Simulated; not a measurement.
# Stretching the Sn chain started as a zigzag

Wanted: energy, moment and open channels of the Sn chain started as a zigzag from 12 % compression to 30 % stretch.

Program: an electronic-structure code. Level of theory: DFT PBE, plane waves, PAW; relaxation of a chain's period, in the first sound run; inputs show where later runs differ. Results are calculated unless marked as measured.

This is a report of a sequence of runs, with most program output left out.

In doubt: warnings of the run leave room for a lower electronic state (step 3), so energies may not be the lowest and differences between runs may mislead.

## 1. Set-up

The cell holds 2 atoms: 2 Sn. Cell: a = 9.000 Å, b = 7.500 Å, c = 4.664 Å, α = 90.0°, β = 90.0°, γ = 90.0°. Vacuum lies along a and b. The structure's axis is c.

## 2. The relaxed wire

Band widths follow the bond lengths, so the chain is relaxed first. The atoms and the third cell vector are free; the box across stays fixed as vacuum. Moments are seeded so that a magnetic state can form if it lies lower. A Fermi-Dirac smearing is set since the result may be a metal. The pressure printed is a third of the stress's trace over the whole box, vacuum included; only the stress along the axis is relaxed.

File input.yaml:

```yaml
crystal:
  lattice:
    - [9.0, 0.0, 0.0]
    - [0.0, 7.5, 0.0]
    - [0.0, 0.0, 4.6637291855]
  atoms:
    - { symbol: Sn, position: [0.431118089, 0.5, 0.0], spin: 0.5 }
    - { symbol: Sn, position: [0.568881911, 0.5, 0.5], spin: 0.5 }
magnetization:
  spin_polarized: true
kpoints:
  mp_grid: { grid: [1, 1, 18] }
scf:
  occupations: { method: fermi_dirac, width: 0.05 }
hamiltonian:
  xc: pbe
relax:
  cell: { fix: [a, b, alpha, beta, gamma] }
  max_steps: 60
```

Started as:

```console
> dft run input.yaml --threads 4 --pin off --max-ram 8192MiB --backend cpu --events-out ev --progress --plain --runs-dir out
```

The job ended after 12 s (4 threads of Arm Neoverse V1, shared host; peak memory 0.61 GiB).

The steps of the relaxation:

| step | energy less that of the first step (eV) | largest force component (eV/Å) | pressure (GPa) | volume (Å³) |
| --- | --- | --- | --- | --- |
| 1 | 0.0000 | 0.9931 | 0.70 | 314.80 |
| 2 | -0.0780 | 0.6033 | -0.28 | 314.40 |
| 3 | -0.1238 | 0.0015 | 0.06 | 314.74 |
| 4 | -0.1248 | 0.0030 | 0.08 | 313.38 |
| 5 | -0.1251 | 0.0003 | 0.11 | 312.09 |
| 6* | -0.1250 | 0.0002 | 0.11 | 312.09 |

Relaxation steps marked * repeat the geometry before them on a plane-wave basis chosen anew for their cell, so energy and pressure can jump there.

Forces are held to the 8 operations that the run works with; a distortion that breaks them can't arise in this run.

| cell as run | before | after | change |
| --- | --- | --- | --- |
| c (Å) | 4.664 | 4.624 | -0.9 % |

The atoms that moved most (Å, along periodic axes as changes of fractional coordinates times the final cell, across vacuum about the mean position):

| atom | dx | dy | dz | length |
| --- | --- | --- | --- | --- |
| Sn1 | -0.130 | 0.000 | 0.000 | 0.130 |
| Sn2 | 0.130 | 0.000 | 0.000 | 0.130 |

The relaxed structure:

```xyz
2
Lattice="9.0000 0.0000 0.0000 0.0000 7.5000 0.0000 0.0000 0.0000 4.6236" Properties=species:S:1:pos:R:3
Sn    3.7501    3.7500    0.0000
Sn    5.2499    3.7500    2.3118
```

Numbers from this step:

* energy at zero smearing: -12046.2960 eV
* cell length along the wire: 4.624 Å

The cell's length comes to 4.624 Å with no moment.

## 3. At a strained period, period over the relaxed period 0.88, k-mesh 1×1×20

This step: DFT PBE, plane waves, PAW; relaxation at a fixed period.

The period is set to 0.88 times the relaxed one and the atoms relax within it: the two rows can move towards or away from each other, so bond angles take up part of the strain.

The cell differs from the one that the last finished run ended in (c 4.624 → 4.069 Å).

input.yaml, the sections that differ from step 2:

```yaml
crystal:
  lattice:
    - [9.0, 0.0, 0.0]
    - [0.0, 7.5, 0.0]
    - [0.0, 0.0, 4.0687737381]
  atoms:
    - { symbol: Sn, position: [0.416675582, 0.5, 0.0], spin: 0.5 }
    - { symbol: Sn, position: [0.583324418, 0.5, 0.5], spin: 0.5 }
kpoints:
  mp_grid: { grid: [1, 1, 20] }
relax:
  max_steps: 40
# magnetization, scf, hamiltonian: as in step 2
```

It took 16 s on 4 threads; peak memory 0.58 GiB.

Relaxation path:

| step | energy less that of the first step (eV) | largest force component (eV/Å) |
| --- | --- | --- |
| 1 | 0.0000 | 1.9785 |
| 2 | -0.3684 | 0.1320 |
| 3 | -0.3718 | 0.1055 |
| 4 | -0.3846 | 0.0234 |
| 5 | -0.3807 | 0.1701 |
| 6 | -0.3847 | 0.0004 |

Relaxation step 5 was tried and not accepted.

Forces are held to the 8 operations that the run works with; a distortion that breaks them can't arise in this run.

The atoms that moved most (Å):

| atom | dx | dy | dz | length |
| --- | --- | --- | --- | --- |
| Sn1 | -0.272 | 0.000 | 0.000 | 0.272 |
| Sn2 | 0.272 | 0.000 | 0.000 | 0.272 |

Final coordinates:

```
Sn
1.0
     9.00000    0.00000    0.00000
     0.00000    7.50000    0.00000
     0.00000    0.00000    4.06877
Sn
2
Direct
  0.38642 0.50000 0.00000
  0.61358 0.50000 0.50000
```

This step gave:

| Property | Result |
| --- | --- |
| energy at zero smearing | -12046.1212 eV |

The relaxation ends 192 meV an atom lower, with a largest force component of 4.0e-4 eV/Å. The starting moments have collapsed: the run ends non-magnetic.

## 4. The chain at a fixed length, period over the relaxed period 0.88, k-mesh 1×1×20

This step: DFT PBE, plane waves, PAW; channels and complex bands of a perfect chain.

The period is set to 0.88 times the relaxed one: the two rows can move towards or away from each other, so bond angles take up part of the strain.

input.yaml, the sections that differ from step 3:

```yaml
crystal:
  lattice:
    - [9.0, 0.0, 0.0]
    - [0.0, 7.5, 0.0]
    - [0.0, 0.0, 4.0687737381]
  atoms:
    - { symbol: Sn, position: [0.3864229285, 0.5, 0.0], spin: 0.5 }
    - { symbol: Sn, position: [0.6135770715, 0.5, 0.5], spin: 0.5 }
output:
  transmission:
    e_range: [-2, 2]
    de: 0.035
    kmesh: [1, 1]
    reduced_basis: true
    leads: [[0, 0]]
  stress: true
# magnetization, kpoints, scf, hamiltonian: as in step 3
# relax: removed
```

The job ended after 68 s (4 threads; peak memory 0.75 GiB).

Numbers from this step:

```yaml
energy_at_zero_smearing: -12046.1548 eV
total_moment: 0.7003 μB
absolute_moment: 0.7088 μB
channels_at_the_energy_nearest_the_fermi_level_spin_up: 2
channels_at_the_energy_nearest_the_fermi_level_spin_down: 3
conductance_of_the_lead_as_this_run_defines_it: 2.566 G₀
band_gap: 0 eV
```

Table of open channels of the lead by energy, zero at the Fermi level:

| energy (eV) | spin up | spin down |
| --- | --- | --- |
| -1.685 | 0 | 0 |
| -1.615 | 2 | 0 |
| -1.510 | 2 | 0 |
| -1.405 | 2 | 2 |
| -1.300 | 2 | 2 |
| -1.195 | 2 | 2 |
| -1.090 | 2 | 2 |
| -0.985 | 2 | 2 |
| -0.915 | 3 | 2 |
| -0.810 | 3 | 2 |
| -0.705 | 3 | 3 |
| -0.600 | 3 | 3 |
| -0.495 | 3 | 3 |
| -0.390 | 3 | 3 |
| -0.285 | 3 | 3 |
| -0.215 | 3 | 3 |
| -0.110 | 4 | 3 |
| -0.005 | 2 | 3 |
| 0.100 | 2 | 3 |
| 0.205 | 2 | 3 |
| 0.310 | 2 | 3 |
| 0.415 | 2 | 4 |
| 0.485 | 2 | 2 |
| 0.590 | 2 | 2 |
| 0.695 | 2 | 2 |
| 0.800 | 2 | 2 |
| 0.905 | 1 | 2 |
| 1.010 | 1 | 2 |
| 1.115 | 1 | 1 |
| 1.185 | 1 | 1 |
| 1.290 | 1 | 1 |
| 1.395 | 1 | 1 |
| 1.500 | 1 | 1 |
| 1.605 | 1 | 1 |
| 1.710 | 1 | 1 |
| 1.815 | 1 | 1 |
| 1.885 | 1 | 1 |

Site moment by atom:

| atom | site moment (μB) |
| --- | --- |
| Sn1 | 0.128 |
| Sn2 | 0.128 |

At the computed energy nearest the Fermi level there are 2 spin-up and 3 spin-down channels, and the thermal average gives 2.57 G₀.

## 5. At a strained period, period over the relaxed period 0.92, k-mesh 1×1×19

This step: DFT PBE, plane waves, PAW; relaxation at a fixed period.

The period is set to 0.92 times the relaxed one and the atoms relax within it: the two rows can move towards or away from each other, so bond angles take up part of the strain.

The cell differs from the one that the last finished run ended in (c 4.069 → 4.254 Å).

input.yaml, the sections that differ from step 4:

```yaml
crystal:
  lattice:
    - [9.0, 0.0, 0.0]
    - [0.0, 7.5, 0.0]
    - [0.0, 0.0, 4.253717999]
  atoms:
    - { symbol: Sn, position: [0.416675582, 0.5, 0.0], spin: 0.5 }
    - { symbol: Sn, position: [0.583324418, 0.5, 0.5], spin: 0.5 }
kpoints:
  mp_grid: { grid: [1, 1, 19] }
relax:
  max_steps: 40
# magnetization, scf, hamiltonian: as in step 4
# output: removed
```

Run time: 10 s. Hardware: 4 threads; peak memory 0.57 GiB.

Relaxation path:

| step | energy less that of the first step (eV) | largest force component (eV/Å) |
| --- | --- | --- |
| 1 | 0.0000 | 1.0261 |
| 2 | -0.0573 | 0.3605 |
| 3 | -0.0849 | 0.2149 |
| 4 | -0.0807 | 0.3389 |
| 5 | -0.0926 | 0.0035 |

Relaxation step 4 was tried and not accepted.

The run keeps the 8 symmetry operations that it works with, so distortions that break them were not tested.

The atoms that moved most (Å):

| atom | dx | dy | dz | length |
| --- | --- | --- | --- | --- |
| Sn1 | -0.097 | 0.000 | 0.000 | 0.097 |
| Sn2 | 0.097 | 0.000 | 0.000 | 0.097 |

Final coordinates:

```xyz
2
Lattice="9.0000 0.0000 0.0000 0.0000 7.5000 0.0000 0.0000 0.0000 4.2537" Properties=species:S:1:pos:R:3
Sn    3.6532    3.7500    0.0000
Sn    5.3468    3.7500    2.1269
```

The relaxation ends 46 meV an atom lower, with a largest force component of 0.0035 eV/Å. No moment survives the cycle: this start ends non-magnetic.

## 6. At a set period, period over the relaxed period 0.92, k-mesh 1×1×19

This step: DFT PBE, plane waves, PAW; channels and complex bands of a perfect chain.

The period is set to 0.92 times the relaxed one: the two rows can move towards or away from each other, so bond angles take up part of the strain.

input.yaml, the sections that differ from step 5:

```yaml
crystal:
  lattice:
    - [9.0, 0.0, 0.0]
    - [0.0, 7.5, 0.0]
    - [0.0, 0.0, 4.253717999]
  atoms:
    - { symbol: Sn, position: [0.4059094124, 0.5, 0.0], spin: 0.5 }
    - { symbol: Sn, position: [0.5940905876, 0.5, 0.5], spin: 0.5 }
output:
  transmission:
    e_range: [-2, 2]
    de: 0.035
    kmesh: [1, 1]
    reduced_basis: true
    leads: [[0, 0]]
  stress: true
# magnetization, kpoints, scf, hamiltonian: as in step 5
# relax: removed
```

The job ended after 45 s (4 threads; peak memory 0.67 GiB; 2.7 min of CPU time).

At the computed energy nearest the Fermi level there are 2 spin-up and 2 spin-down channels, and the thermal average gives 2.31 G₀.

For the conductance of the lead as this run defines it, step 4 gave 2.57 G₀; this run, with period over the relaxed period 0.92 and k-mesh 1×1×19, gives 2.31 G₀ (-10 %).

## 7. Strain along the wire, period over the relaxed period 0.96, k-mesh 1×1×19

This step: DFT PBE, plane waves, PAW; relaxation at a fixed period.

The period is set to 0.96 times the relaxed one and the atoms relax within it: the two rows can move towards or away from each other, so bond angles take up part of the strain.

The cell differs from the one that the last finished run ended in (c 4.254 → 4.439 Å).

input.yaml, the sections that differ from step 6:

```yaml
crystal:
  lattice:
    - [9.0, 0.0, 0.0]
    - [0.0, 7.5, 0.0]
    - [0.0, 0.0, 4.4386622598]
  atoms:
    - { symbol: Sn, position: [0.416675582, 0.5, 0.0], spin: 0.5 }
    - { symbol: Sn, position: [0.583324418, 0.5, 0.5], spin: 0.5 }
relax:
  max_steps: 40
# magnetization, kpoints, scf, hamiltonian: as in step 6
# output: removed
```

The job ended after 7.4 s (4 threads; peak memory 0.57 GiB; 28 s of CPU time).

Step by step:

| step | energy less that of the first step (eV) | largest force component (eV/Å) |
| --- | --- | --- |
| 1 | 0.0000 | 0.4203 |
| 2 | -0.0087 | 0.3097 |
| 3 | -0.0185 | 0.0298 |
| 4 | -0.0186 | 0.0005 |

The run keeps the 8 symmetry operations that it works with, so distortions that break them were not tested.

The atoms that moved most (Å):

| atom | dx | dy | dz | length |
| --- | --- | --- | --- | --- |
| Sn1 | -0.044 | 0.000 | 0.000 | 0.044 |
| Sn2 | 0.044 | 0.000 | 0.000 | 0.044 |

Final coordinates:

```cif
data_structure
_symmetry_space_group_name_H-M 'P 1'
_symmetry_Int_Tables_number 1
_cell_length_a 9.0000
_cell_length_b 7.5000
_cell_length_c 4.4387
_cell_angle_alpha 90.000
_cell_angle_beta 90.000
_cell_angle_gamma 90.000
_cell_volume 299.61
loop_
_atom_site_label
_atom_site_type_symbol
_atom_site_fract_x
_atom_site_fract_y
_atom_site_fract_z
_atom_site_occupancy
Sn1 Sn 0.41178 0.50000 0.00000 1
Sn2 Sn 0.58822 0.50000 0.50000 1
```

The relaxation ends 9.3 meV an atom lower, with a largest force component of 5.4e-4 eV/Å. No moment survives the cycle: this start ends non-magnetic.

## 8. The chain at a fixed length, period over the relaxed period 0.96, k-mesh 1×1×19

This step: DFT PBE, plane waves, PAW; channels and complex bands of a perfect chain.

The period is set to 0.96 times the relaxed one: the two rows can move towards or away from each other, so bond angles take up part of the strain.

input.yaml, the sections that differ from step 7:

```yaml
crystal:
  lattice:
    - [9.0, 0.0, 0.0]
    - [0.0, 7.5, 0.0]
    - [0.0, 0.0, 4.4386622598]
  atoms:
    - { symbol: Sn, position: [0.4117761808, 0.5, 0.0], spin: 0.5 }
    - { symbol: Sn, position: [0.5882238192, 0.5, 0.5], spin: 0.5 }
output:
  transmission:
    e_range: [-2, 2]
    de: 0.035
    kmesh: [1, 1]
    reduced_basis: true
    leads: [[0, 0]]
  stress: true
# magnetization, kpoints, scf, hamiltonian: as in step 7
# relax: removed
```

The job ended after 47 s (4 threads; peak memory 0.67 GiB).

At the computed energy nearest the Fermi level there are 2 spin-up and 2 spin-down channels, and the thermal average gives 2.00 G₀.

For the conductance of the lead as this run defines it, step 6 gave 2.31 G₀; this run, with period over the relaxed period 0.96, gives 2.00 G₀ (-14 %).

## 9. Strain along the wire, period over the relaxed period 1, k-mesh 1×1×18

This step: DFT PBE, plane waves, PAW; relaxation at a fixed period.

The period is set to 1.0 times the relaxed one and the atoms relax within it, as the point of reference.

input.yaml, the sections that differ from step 8:

```yaml
crystal:
  lattice:
    - [9.0, 0.0, 0.0]
    - [0.0, 7.5, 0.0]
    - [0.0, 0.0, 4.6236065206]
  atoms:
    - { symbol: Sn, position: [0.416675582, 0.5, 0.0], spin: 0.5 }
    - { symbol: Sn, position: [0.583324418, 0.5, 0.5], spin: 0.5 }
kpoints:
  mp_grid: { grid: [1, 1, 18] }
relax:
  max_steps: 40
# magnetization, scf, hamiltonian: as in step 8
# output: removed
```

Run time: 3.6 s. Hardware: 4 threads; peak memory 0.58 GiB; 14 s of CPU time.

No atom moved by 0.005 Å in the relaxation.

## 10. At a set period, period over the relaxed period 1, k-mesh 1×1×18

This step: DFT PBE, plane waves, PAW; channels and complex bands of a perfect chain.

The period is set to 1.0 times the relaxed one, as the point of reference.

Edit input.yaml of step 9 so:

```diff
@@ -16,3 +16,9 @@
   xc: pbe
-relax:
-  max_steps: 40
+output:
+  transmission:
+    e_range: [-2, 2]
+    de: 0.035
+    kmesh: [1, 1]
+    reduced_basis: true
+    leads: [[0, 0]]
+  stress: true
```

Elapsed: 43 s, on 4 threads; peak memory 0.66 GiB; 2.6 min of CPU time.

The open channels of the lead by energy, zero at the Fermi level:

| energy (eV) | spin up | spin down |
| --- | --- | --- |
| -1.615 | 0 | 0 |
| -1.510 | 2 | 2 |
| -1.405 | 2 | 2 |
| -1.300 | 2 | 2 |
| -1.195 | 2 | 2 |
| -1.090 | 2 | 2 |
| -0.985 | 2 | 2 |
| -0.915 | 2 | 2 |
| -0.810 | 2 | 2 |
| -0.705 | 2 | 2 |
| -0.600 | 2 | 2 |
| -0.495 | 2 | 2 |
| -0.390 | 2 | 2 |
| -0.285 | 2 | 2 |
| -0.215 | 2 | 2 |
| -0.110 | 2 | 2 |
| -0.005 | 2 | 2 |
| 0.100 | 2 | 2 |
| 0.205 | 2 | 2 |
| 0.310 | 2 | 2 |
| 0.415 | 2 | 2 |
| 0.485 | 2 | 2 |
| 0.590 | 2 | 2 |
| 0.695 | 2 | 2 |
| 0.800 | 2 | 2 |
| 0.905 | 2 | 2 |
| 1.010 | 1 | 1 |
| 1.115 | 1 | 1 |
| 1.185 | 1 | 1 |
| 1.290 | 1 | 1 |
| 1.395 | 1 | 1 |
| 1.500 | 1 | 1 |
| 1.605 | 2 | 2 |
| 1.710 | 2 | 2 |
| 1.815 | 2 | 2 |
| 1.885 | 2 | 2 |

At the computed energy nearest the Fermi level there are 2 spin-up and 2 spin-down channels, and the thermal average gives 2.00 G₀.

For the conductance of the lead as this run defines it, step 4 gave 2.57 G₀; this run, with period over the relaxed period 1 and k-mesh 1×1×18, gives 2.00 G₀ (-22 %).

## 11. At a strained period, period over the relaxed period 1.04, k-mesh 1×1×17

This step: DFT PBE, plane waves, PAW; relaxation at a fixed period.

The period is set to 1.04 times the relaxed one and the atoms relax within it: the two rows can move towards or away from each other, so bond angles take up part of the strain.

The cell differs from the one that the last finished run ended in (c 4.624 → 4.809 Å).

input.yaml, the sections that differ from step 10:

```yaml
crystal:
  lattice:
    - [9.0, 0.0, 0.0]
    - [0.0, 7.5, 0.0]
    - [0.0, 0.0, 4.8085507814]
  atoms:
    - { symbol: Sn, position: [0.416675582, 0.5, 0.0], spin: 0.5 }
    - { symbol: Sn, position: [0.583324418, 0.5, 0.5], spin: 0.5 }
kpoints:
  mp_grid: { grid: [1, 1, 17] }
relax:
  max_steps: 40
# magnetization, scf, hamiltonian: as in step 10
# output: removed
```

Elapsed: 7.7 s, on 4 threads; peak memory 0.6 GiB; 30 s of CPU time.

The relaxation ends 7.2 meV an atom lower, with a largest force component of 3.3e-4 eV/Å.

## 12. At a set period, period over the relaxed period 1.04, k-mesh 1×1×17

This step: DFT PBE, plane waves, PAW; channels and complex bands of a perfect chain.

The period is set to 1.04 times the relaxed one: the two rows can move towards or away from each other, so bond angles take up part of the strain.

input.yaml, the sections that differ from step 11:

```yaml
crystal:
  lattice:
    - [9.0, 0.0, 0.0]
    - [0.0, 7.5, 0.0]
    - [0.0, 0.0, 4.8085507814]
  atoms:
    - { symbol: Sn, position: [0.4216336085, 0.5, 0.0], spin: 0.5 }
    - { symbol: Sn, position: [0.5783663915, 0.5, 0.5], spin: 0.5 }
output:
  transmission:
    e_range: [-2, 2]
    de: 0.035
    kmesh: [1, 1]
    reduced_basis: true
    leads: [[0, 0]]
  stress: true
# magnetization, kpoints, scf, hamiltonian: as in step 11
# relax: removed
```

Run time: 51 s. Hardware: 4 threads; peak memory 0.67 GiB.

At the computed energy nearest the Fermi level there are 2 spin-up and 2 spin-down channels, and the thermal average gives 2.00 G₀. The change of length costs 0.028 eV a cell and leaves no moment.

Between step 4 and this run (period over the relaxed period 1.04 and k-mesh 1×1×17) the value for the conductance of the lead as this run defines it moves from 2.57 G₀ to 2.00 G₀ (-22 %).

## 13. At a strained period, period over the relaxed period 1.08, k-mesh 1×1×17

This step: DFT PBE, plane waves, PAW; relaxation at a fixed period.

The period is set to 1.08 times the relaxed one and the atoms relax within it: the two rows can move towards or away from each other, so bond angles take up part of the strain.

The cell differs from the one that the last finished run ended in (c 4.809 → 4.993 Å).

input.yaml, the sections that differ from step 12:

```yaml
crystal:
  lattice:
    - [9.0, 0.0, 0.0]
    - [0.0, 7.5, 0.0]
    - [0.0, 0.0, 4.9934950423]
  atoms:
    - { symbol: Sn, position: [0.416675582, 0.5, 0.0], spin: 0.5 }
    - { symbol: Sn, position: [0.583324418, 0.5, 0.5], spin: 0.5 }
relax:
  max_steps: 40
# magnetization, kpoints, scf, hamiltonian: as in step 12
# output: removed
```

Wall time 8 s (4 threads); peak memory 0.61 GiB.

The relaxation ends 21 meV an atom lower, with a largest force component of 2.1e-4 eV/Å.

(Part 1 of 2 ends here.)

[Logs are printed without paths, hosts, clocks, repeated set-up lines and the standing remarks that a program may print on its own settings, such as how far it seeks lower states.]

[Hosts, paths, dates, database ids (printed as entryN), source tags and the programs' standing remarks are cut or masked in the printed files.]
